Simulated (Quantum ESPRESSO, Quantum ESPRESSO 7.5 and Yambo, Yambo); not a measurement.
**Quasiparticle gap of PdS2 (1T monolayer) in Yambo**

Aim: the G0W0 gap of PdS2 (1T monolayer) on PBE, step by step.

Main program and level: Quantum ESPRESSO 7.5 and Yambo 5.3.0; PBE and many-body steps on it, plane waves.

In doubt: a PseudoDojo file used here is known to give poor structures and forces, which bears on pressures, cells, forces and phonons.

### Step 1. Set-up

The cell holds 3 atoms: 1 Pd and 2 S. Cell: a = 3.550 Å, b = 3.550 Å, c = 15.000 Å, α = 90.0°, β = 90.0°, γ = 120.0°. Vacuum lies along c.

The structure was relaxed with PBE. The runs that relaxed it are not among those shown.

### Step 2. Ground state

This step: Quantum ESPRESSO 7.5; DFT, PBE, plane waves, norm-conserving pseudopotentials.

The ground-state density comes first.

File pw.in:

```
&control
  calculation = 'scf'
  prefix = 'x'
  outdir = 'o'
  pseudo_dir = 'pseudo'
/
&system
  ibrav = 0
  nat = 3
  ntyp = 2
  ecutwfc = 74.0
  nbnd = 20
  force_symmorphic = .true.
/
&electrons
  conv_thr = 1e-10
  electron_maxstep = 80
  mixing_beta = 0.5
/
ATOMIC_SPECIES
  Pd 106.42 Pd.upf
  S 32.06 S.upf
CELL_PARAMETERS angstrom
  3.5501569338 0.0000000000 0.0000000000
  -1.7750784670 3.0745260921 0.0000000000
  0.0000000000 0.0000000000 15.0000000000
ATOMIC_POSITIONS crystal
  Pd 0.0000000000 0.0000000000 0.5000000000
  S 0.3333333333 0.6666666667 0.5829582139
  S 0.6666666667 0.3333333333 0.4170417861
K_POINTS automatic
  12 12 1 0 0 0
```

Started as:

```bash
> OMP_NUM_THREADS=1 mpirun -n 4 pw.x -nk 4 -in pw.in > pw.out
```

The program printed:

```text
Program PWSCF v.7.5 starts

     This program is part of the open-source Quantum ESPRESSO suite
     for quantum simulation of materials; please cite
         "P. Giannozzi et al., J. Phys.:Condens. Matter 21 395502 (2009);
         "P. Giannozzi et al., J. Phys.:Condens. Matter 29 465901 (2017);
         "P. Giannozzi et al., J. Chem. Phys. 152 154105 (2020);
     in publications or presentations arising from this work. More details at
     Message from routine setup:
     using ibrav=0 with symmetry is DISCOURAGED, use correct ibrav instead

     G-vector sticks info

     bravais-lattice index     =            0
     lattice parameter (alat)  =       6.7088  a.u.
     unit-cell volume          =    1104.8761 (a.u.)^3
     number of atoms/cell      =            3
     number of atomic types    =            2
     number of electrons       =        30.00
     number of Kohn-Sham states=           20
     kinetic-energy cutoff     =      74.0000  Ry
     charge density cutoff     =     296.0000  Ry
     scf convergence threshold =      1.0E-10
     mixing beta               =       0.5000
     number of iterations used =            8  plain     mixing
     Exchange-correlation= PBE
                           (   1   4   3   4   0   0   0)

     celldm(1)=   6.708824  celldm(2)=   0.000000  celldm(3)=   0.000000
     celldm(4)=   0.000000  celldm(5)=   0.000000  celldm(6)=   0.000000

     crystal axes: (cart. coord. in units of alat)
               a(1) = (   1.000000   0.000000   0.000000 )
               a(2) = (  -0.500000   0.866025   0.000000 )
               a(3) = (   0.000000   0.000000   4.225165 )

     reciprocal axes: (cart. coord. in units 2 pi/alat)
               b(1) = (  1.000000  0.577350 -0.000000 )
               b(2) = (  0.000000  1.154701  0.000000 )
               b(3) = (  0.000000 -0.000000  0.236677 )
     Pseudo is Norm-conserving + core correction, Zval = 18.0
     Generated using ONCVPSP code by D. R. Hamann
     Using radial grid of 1252 points,  6 beta functions with:
     Pseudo is Norm-conserving + core correction, Zval =  6.0
     Generated using ONCVPSP code by D. R. Hamann
     Using radial grid of 1146 points,  6 beta functions with:
     Pd               18.00   106.42000     Pd( 1.00)
     S                 6.00    32.06000     S ( 1.00)

     12 Sym. Ops., with inversion, found

   Cartesian axes

     site n.     atom                  positions (alat units)
         1        Pd     tau(   1) = (   0.0000000   0.0000000   2.1125827  )
         2        S      tau(   2) = (  -0.0000000   0.5773503   2.4630948  )
         3        S      tau(   3) = (   0.5000000   0.2886751   1.7620705  )

     number of k points=    19
                       cart. coord. in units 2pi/alat
        k(    1) = (   0.0000000   0.0000000   0.0000000), wk =   0.0138889
        k(    2) = (   0.0000000   0.0962250   0.0000000), wk =   0.0833333
        k(    3) = (   0.0000000   0.1924501   0.0000000), wk =   0.0833333
        k(    4) = (   0.0000000   0.2886751   0.0000000), wk =   0.0833333
        k(    5) = (   0.0000000   0.3849002   0.0000000), wk =   0.0833333
        k(    6) = (   0.0000000   0.4811252   0.0000000), wk =   0.0833333
        k(    7) = (   0.0000000  -0.5773503   0.0000000), wk =   0.0416667
        k(    8) = (   0.0833333   0.1443376   0.0000000), wk =   0.0833333
        k(    9) = (   0.0833333   0.2405626   0.0000000), wk =   0.1666667
        k(   10) = (   0.0833333   0.3367877   0.0000000), wk =   0.1666667
     [... 7 further rows ...]
        k(   18) = (   0.2500000   0.5292377   0.0000000), wk =   0.1666667
        k(   19) = (   0.3333333   0.5773503   0.0000000), wk =   0.0277778

     Dense  grid:    95135 G-vectors     FFT dimensions: (  40,  40, 160)

     Initial potential from superposition of free atoms

     starting charge      29.9998, renormalised to      30.0000
     Starting wfcs are   17 randomized atomic wfcs +    3 random wfcs

     per-process dynamical memory:    83.0 Mb

     Self-consistent Calculation

     iteration #  1     ecut=    74.00 Ry     beta= 0.50

     total energy              =    -313.88798552 Ry
     estimated scf accuracy    <       2.42217569 Ry

     iteration #  2     ecut=    74.00 Ry     beta= 0.50

     total energy              =    -314.70039968 Ry
     estimated scf accuracy    <       4.46479156 Ry

     iteration #  3     ecut=    74.00 Ry     beta= 0.50

     total energy              =    -315.13759982 Ry
     estimated scf accuracy    <       0.12862276 Ry

     iteration #  4     ecut=    74.00 Ry     beta= 0.50

     total energy              =    -315.16176543 Ry
     estimated scf accuracy    <       0.00337779 Ry

     iteration #  5     ecut=    74.00 Ry     beta= 0.50

     total energy              =    -315.16220944 Ry
     estimated scf accuracy    <       0.00055783 Ry

     iteration #  6     ecut=    74.00 Ry     beta= 0.50

     total energy              =    -315.16230819 Ry
     estimated scf accuracy    <       0.00025835 Ry

     iteration #  7     ecut=    74.00 Ry     beta= 0.50

     total energy              =    -315.16236353 Ry
     estimated scf accuracy    <       0.00002391 Ry

     iteration #  8     ecut=    74.00 Ry     beta= 0.50

     total energy              =    -315.16236600 Ry
     estimated scf accuracy    <       0.00000112 Ry

     iteration #  9     ecut=    74.00 Ry     beta= 0.50

     total energy              =    -315.16236631 Ry
     estimated scf accuracy    <       0.00000009 Ry

     iteration # 10     ecut=    74.00 Ry     beta= 0.50

     total energy              =    -315.16236631 Ry
     estimated scf accuracy    <       0.00000004 Ry

     iteration # 11     ecut=    74.00 Ry     beta= 0.50

     total energy              =    -315.16236632 Ry
     estimated scf accuracy    <          4.9E-09 Ry

     iteration # 12     ecut=    74.00 Ry     beta= 0.50

     End of self-consistent calculation

          k = 0.0000 0.0000 0.0000 ( 11843 PWs)   bands (ev):

   -86.1791 -51.9031 -51.9031 -51.8222 -14.6201 -12.8224  -6.2600  -6.2600
    -6.0206  -4.0950  -4.0950  -2.0831  -1.7019  -1.1743  -1.1743   1.3776
     1.3776   4.3987   4.8895   5.3642

          k = 0.0000 0.0962 0.0000 ( 11842 PWs)   bands (ev):

   -86.1790 -51.9043 -51.9034 -51.8221 -14.5457 -12.8282  -6.2637  -6.2151
    -5.9467  -4.1811  -4.1393  -2.2622  -1.5825  -1.2543  -1.1819   1.0210
     1.2918   4.5544   5.0268   5.7063

          k = 0.0000 0.1925 0.0000 ( 11846 PWs)   bands (ev):

   -86.1789 -51.9076 -51.9042 -51.8216 -14.3323 -12.8458  -6.2522  -6.0960
    -5.7347  -4.4680  -4.2289  -2.6709  -1.4565  -1.3153  -1.2722   0.3297
     1.1325   4.9394   5.3247   6.2007

          k = 0.0000 0.2887 0.0000 ( 11874 PWs)   bands (ev):

     [... further k-points ...]

     highest occupied, lowest unoccupied level (ev):    -1.1743    0.0671

!    total energy              =    -315.16236632 Ry
     estimated scf accuracy    <          6.4E-11 Ry

     The total energy is the sum of the following terms:
     one-electron contribution =    -978.05167232 Ry
     hartree contribution      =     490.12406439 Ry
     xc contribution           =     -54.86075071 Ry
     ewald contribution        =     227.62599232 Ry

     convergence has been achieved in  12 iterations

     XML data file, charge density, pseudopotentials, collected wavefunctions

=------------------------------------------------------------------------------=
   JOB DONE.
=------------------------------------------------------------------------------=
```

Run time: 20 s. Hardware: 4 MPI ranks of Arm Neoverse V2, shared host; peak memory 0.52 GiB; 80 s of CPU time.

This step gave:

```yaml
total_energy: -4288.0024 eV
gap: 1.241 eV
k_of_the_valence_top: 0, 0, 0
k_of_the_conduction_bottom: 0, 0.25, 0
least_direct_gap: 1.434 eV
```

The gap is indirect, with the least direct gap 0.19 eV higher.

### Step 3. Bands along the symmetry lines

The cheap functional maps the bands first; the places of the edges decide which points the dearer methods must see.

File pw.in:

```
&control
  calculation = 'bands'
  prefix = 'x'
  outdir = 'o'
  pseudo_dir = 'pseudo'
/
&system
  ibrav = 0
  nat = 3
  ntyp = 2
  ecutwfc = 74.0
  nbnd = 21
  force_symmorphic = .true.
/
&electrons
  conv_thr = 1e-9
  electron_maxstep = 80
  diago_full_acc = .true.
  diago_thr_init = 5e-6
/
ATOMIC_SPECIES
  Pd 106.42 Pd.upf
  S 32.06 S.upf
CELL_PARAMETERS angstrom
  3.5501569338 0.0000000000 0.0000000000
  -1.7750784670 3.0745260921 0.0000000000
  0.0000000000 0.0000000000 15.0000000000
ATOMIC_POSITIONS crystal
  Pd 0.0000000000 0.0000000000 0.5000000000
  S 0.3333333333 0.6666666667 0.5829582139
  S 0.6666666667 0.3333333333 0.4170417861
K_POINTS crystal
  25
  0.00000000 0.00000000 0.00000000 1
  0.06250000 0.00000000 0.00000000 1
  0.12500000 0.00000000 0.00000000 1
  0.18750000 0.00000000 0.00000000 1
  0.25000000 0.00000000 0.00000000 1
  0.31250000 0.00000000 0.00000000 1
  0.37500000 0.00000000 0.00000000 1
  0.43750000 0.00000000 0.00000000 1
  0.50000000 0.00000000 0.00000000 1
  0.47916667 0.04166667 0.00000000 1
  0.45833333 0.08333333 0.00000000 1
  0.43750000 0.12500000 0.00000000 1
  0.41666666 0.16666666 0.00000000 1
  0.39583333 0.20833333 0.00000000 1
  0.37500000 0.25000000 0.00000000 1
  0.35416666 0.29166666 0.00000000 1
  0.33333333 0.33333333 0.00000000 1
  0.29166666 0.29166666 0.00000000 1
  0.25000000 0.25000000 0.00000000 1
  0.20833333 0.20833333 0.00000000 1
  0.16666666 0.16666666 0.00000000 1
  0.12500000 0.12500000 0.00000000 1
  0.08333333 0.08333333 0.00000000 1
  0.04166667 0.04166667 0.00000000 1
  0.00000000 0.00000000 0.00000000 1
```

The program printed:

```text
[banner, memory and clock lines left out]
Program PWSCF v.7.5 starts

     Atomic positions and unit cell read from directory:
     o/x.save/

     Message from routine setup:
     using ibrav=0 with symmetry is DISCOURAGED, use correct ibrav instead

     G-vector sticks info

     bravais-lattice index     =            0
     lattice parameter (alat)  =       6.7088  a.u.
     unit-cell volume          =    1104.8761 (a.u.)^3
     number of atoms/cell      =            3
     number of atomic types    =            2
     number of electrons       =        30.00
     number of Kohn-Sham states=           21
     kinetic-energy cutoff     =      74.0000  Ry
     charge density cutoff     =     296.0000  Ry
     Exchange-correlation= PBE
                           (   1   4   3   4   0   0   0)

     celldm(1)=   6.708824  celldm(2)=   0.000000  celldm(3)=   0.000000
     celldm(4)=   0.000000  celldm(5)=   0.000000  celldm(6)=   0.000000

     crystal axes: (cart. coord. in units of alat)
               a(1) = (   1.000000   0.000000   0.000000 )
               a(2) = (  -0.500000   0.866025   0.000000 )
               a(3) = (   0.000000   0.000000   4.225165 )

     reciprocal axes: (cart. coord. in units 2 pi/alat)
               b(1) = (  1.000000  0.577350 -0.000000 )
               b(2) = (  0.000000  1.154701  0.000000 )
               b(3) = (  0.000000 -0.000000  0.236677 )
     Pseudo is Norm-conserving + core correction, Zval = 18.0
     Generated using ONCVPSP code by D. R. Hamann
     Using radial grid of 1252 points,  6 beta functions with:
     Pseudo is Norm-conserving + core correction, Zval =  6.0
     Generated using ONCVPSP code by D. R. Hamann
     Using radial grid of 1146 points,  6 beta functions with:
     Pd               18.00   106.42000     Pd( 1.00)
     S                 6.00    32.06000     S ( 1.00)

     12 Sym. Ops., with inversion, found

   Cartesian axes

     site n.     atom                  positions (alat units)
         1        Pd     tau(   1) = (   0.0000000   0.0000000   2.1125827  )
         2        S      tau(   2) = (  -0.0000000   0.5773503   2.4630948  )
         3        S      tau(   3) = (   0.5000000   0.2886751   1.7620705  )

     number of k points=    25
                       cart. coord. in units 2pi/alat
        k(    1) = (   0.0000000   0.0000000   0.0000000), wk =   0.0800000
        k(    2) = (   0.0625000   0.0360844   0.0000000), wk =   0.0800000
        k(    3) = (   0.1250000   0.0721688   0.0000000), wk =   0.0800000
[...]
[... 13 further rows ...]
        k(   24) = (   0.0416667   0.0721688   0.0000000), wk =   0.0800000
        k(   25) = (   0.0000000   0.0000000   0.0000000), wk =   0.0800000

     Dense  grid:    95135 G-vectors     FFT dimensions: (  40,  40, 160)

     The potential is recalculated from file :
     o/x.save/charge-density

     Starting wfcs are   17 randomized atomic wfcs +    4 random wfcs

     Band Structure Calculation

     End of band structure calculation

          k = 0.0000 0.0000 0.0000 ( 11843 PWs)   bands (ev):

   -86.1792 -51.9032 -51.9032 -51.8224 -14.6201 -12.8224  -6.2600  -6.2600
    -6.0207  -4.0951  -4.0951  -2.0832  -1.7020  -1.1743  -1.1743   1.3776
     1.3776   4.3987   4.8895   5.3642   5.8085

          k = 0.0625 0.0361 0.0000 ( 11826 PWs)   bands (ev):

   -86.1792 -51.9039 -51.9034 -51.8223 -14.5781 -12.8257  -6.2627  -6.2345
[...]
1.3269   4.4886   4.9727   5.5652   5.9205

          k = 0.1250 0.0722 0.0000 ( 11854 PWs)   bands (ev):

[...]
1.2098   4.7266   5.1609   6.0155   6.2291

[...]
k = 0.0417 0.0722 0.0000 ( 11839 PWs)   bands (ev):

[...]
1.3035   4.5174   4.9967   5.6296   5.9566

          k = 0.0000 0.0000 0.0000 ( 11843 PWs)   bands (ev):

   -86.1792 -51.9032 -51.9032 -51.8224 -14.6201 -12.8224  -6.2600  -6.2600
    -6.0207  -4.0951  -4.0951  -2.0832  -1.7020  -1.1743  -1.1743   1.3776
     1.3776   4.3987   4.8895   5.3643   5.8085

     XML data file, pseudopotentials, collected wavefunctions
```

Elapsed: 9.9 s, on 4 MPI ranks; peak memory 0.39 GiB; 39 s of CPU time.

Numbers from this step:

```
gap                        : 1.241 eV
k of the valence top       : 0, 0, 0
k of the conduction bottom : 0.25, 0, 0
least direct gap           : 1.434 eV
```

The gap is 1.241 eV, as in the run before at this level.

The electronic bands at the labelled points (eV, zero at the top of the highest filled band):

| point | band 12 | band 13 | band 14 | band 15 | band 16 | band 17 | band 18 | band 19 |
| --- | --- | --- | --- | --- | --- | --- | --- | --- |
| Γ | -0.91 | -0.53 | 0.00 | 0.00 | 2.55 | 2.55 | 5.57 | 6.06 |
| halfway | -1.82 | -0.65 | -0.38 | -0.19 | 1.24 | 2.23 | 6.52 | 6.87 |
| M | -2.38 | -1.68 | -1.67 | -1.25 | 2.08 | 2.35 | 6.26 | 7.05 |
| halfway | -2.38 | -2.26 | -1.13 | -0.98 | 1.72 | 1.95 | 7.06 | 8.05 |
| K | -2.56 | -2.04 | -1.03 | -1.03 | 1.58 | 1.58 | 7.79 | 9.01 |
| halfway | -1.98 | -0.84 | -0.76 | -0.05 | 1.60 | 1.64 | 6.97 | 7.06 |
| Γ | -0.91 | -0.53 | 0.00 | 0.00 | 2.55 | 2.55 | 5.57 | 6.06 |

### Step 4. Empty states on the mesh, 6×6×1 mesh, 91 bands

The sums over transitions need many empty states on a uniform mesh; this step solves for them.

File pw.in:

```
&control
  calculation = 'nscf'
  prefix = 'x'
  outdir = 'o'
  pseudo_dir = 'pseudo'
/
&system
  ibrav = 0
  nat = 3
  ntyp = 2
  ecutwfc = 74.0
  nbnd = 91
  force_symmorphic = .true.
/
&electrons
  conv_thr = 1e-9
  electron_maxstep = 80
  diago_full_acc = .true.
  diago_thr_init = 5e-6
/
ATOMIC_SPECIES
  Pd 106.42 Pd.upf
  S 32.06 S.upf
CELL_PARAMETERS angstrom
  3.5501569338 0.0000000000 0.0000000000
  -1.7750784670 3.0745260921 0.0000000000
  0.0000000000 0.0000000000 15.0000000000
ATOMIC_POSITIONS crystal
  Pd 0.0000000000 0.0000000000 0.5000000000
  S 0.3333333333 0.6666666667 0.5829582139
  S 0.6666666667 0.3333333333 0.4170417861
K_POINTS automatic
  6 6 1 0 0 0
```

The program printed:

```text
[banner, memory and clock lines left out]
Program PWSCF v.7.5 starts

     Atomic positions and unit cell read from directory:
     o/x.save/

     Message from routine setup:
     using ibrav=0 with symmetry is DISCOURAGED, use correct ibrav instead

     G-vector sticks info

     bravais-lattice index     =            0
     lattice parameter (alat)  =       6.7088  a.u.
     unit-cell volume          =    1104.8761 (a.u.)^3
     number of atoms/cell      =            3
     number of atomic types    =            2
     number of electrons       =        30.00
     number of Kohn-Sham states=           91
     kinetic-energy cutoff     =      74.0000  Ry
     charge density cutoff     =     296.0000  Ry
     Exchange-correlation= PBE
                           (   1   4   3   4   0   0   0)

     celldm(1)=   6.708824  celldm(2)=   0.000000  celldm(3)=   0.000000
     celldm(4)=   0.000000  celldm(5)=   0.000000  celldm(6)=   0.000000

     crystal axes: (cart. coord. in units of alat)
               a(1) = (   1.000000   0.000000   0.000000 )
               a(2) = (  -0.500000   0.866025   0.000000 )
               a(3) = (   0.000000   0.000000   4.225165 )

     reciprocal axes: (cart. coord. in units 2 pi/alat)
               b(1) = (  1.000000  0.577350 -0.000000 )
               b(2) = (  0.000000  1.154701  0.000000 )
               b(3) = (  0.000000 -0.000000  0.236677 )
     Pseudo is Norm-conserving + core correction, Zval = 18.0
     Generated using ONCVPSP code by D. R. Hamann
     Using radial grid of 1252 points,  6 beta functions with:
     Pseudo is Norm-conserving + core correction, Zval =  6.0
     Generated using ONCVPSP code by D. R. Hamann
     Using radial grid of 1146 points,  6 beta functions with:
     Pd               18.00   106.42000     Pd( 1.00)
     S                 6.00    32.06000     S ( 1.00)

     12 Sym. Ops., with inversion, found

   Cartesian axes

     site n.     atom                  positions (alat units)
         1        Pd     tau(   1) = (   0.0000000   0.0000000   2.1125827  )
         2        S      tau(   2) = (  -0.0000000   0.5773503   2.4630948  )
         3        S      tau(   3) = (   0.5000000   0.2886751   1.7620705  )

     number of k points=     7
                       cart. coord. in units 2pi/alat
        k(    1) = (   0.0000000   0.0000000   0.0000000), wk =   0.0555556
        k(    2) = (   0.0000000   0.1924501   0.0000000), wk =   0.3333333
        k(    3) = (   0.0000000   0.3849002   0.0000000), wk =   0.3333333
        k(    4) = (   0.0000000  -0.5773503   0.0000000), wk =   0.1666667
        k(    5) = (   0.1666667   0.2886751   0.0000000), wk =   0.3333333
        k(    6) = (   0.1666667   0.4811252   0.0000000), wk =   0.6666667
        k(    7) = (   0.3333333   0.5773503   0.0000000), wk =   0.1111111

     Dense  grid:    95135 G-vectors     FFT dimensions: (  40,  40, 160)

     The potential is recalculated from file :
     o/x.save/charge-density

     Starting wfcs are   17 randomized atomic wfcs +   74 random wfcs

     Band Structure Calculation

     End of band structure calculation

          k = 0.0000 0.0000 0.0000 ( 11843 PWs)   bands (ev):

   -86.1792 -51.9032 -51.9032 -51.8224 -14.6201 -12.8224  -6.2600  -6.2600
    -6.0207  -4.0951  -4.0951  -2.0832  -1.7020  -1.1743  -1.1743   1.3776
     1.3776   4.3987   4.8895   5.3642   5.8085   7.4168   7.9770   7.9770
[...]
32.4242  32.4242  32.4384

          k = 0.0000 0.1925 0.0000 ( 11846 PWs)   bands (ev):

[...]
32.9853  33.1677  33.2460

          k = 0.0000 0.3849 0.0000 ( 11890 PWs)   bands (ev):

[...]
29.1933  29.3617  29.5198  29.6404  30.0245  30.8693  31.1047  31.3517
    31.5728  32.0073  32.4200  32.4497  32.8373  33.0276  33.3121  33.7000
    34.1343  34.2112  34.6898

          k = 0.0000-0.5774 0.0000 ( 11910 PWs)   bands (ev):

     [... further k-points ...]

     highest occupied, lowest unoccupied level (ev):    -1.1743    0.3296

     XML data file, pseudopotentials, collected wavefunctions
```

Elapsed: 19 s, on 4 MPI ranks; peak memory 0.67 GiB.

Numbers from this step:

```yaml
gap: 1.504 eV
k_of_the_valence_top: 0, 0, 0
k_of_the_conduction_bottom: 0, 0.1667, 0
least_direct_gap: 1.602 eV
k_points_computed: 7
lowest_point_of_the_top_converged_band_above_the_valence_top: 33.61 eV
```

On this mesh the gap is 1.504 eV. The earlier step found 1.241 eV, so this mesh misses an edge.

(Part 1 of 2 ends here.)

[Paths, hosts, dates, memory and timing lines, banners, echoed tables and standing remarks are left out of the program output.]

[Logs are printed without paths, hosts, clocks, repeated set-up lines and the standing remarks that a program may print on its own settings, such as how far it seeks lower states.]

[Runs of the session that timed out or met a known fault of the program may be left out.]

[Hosts, paths, dates, database ids (printed as entryN), source tags and the programs' standing remarks are cut or masked in the printed files.]
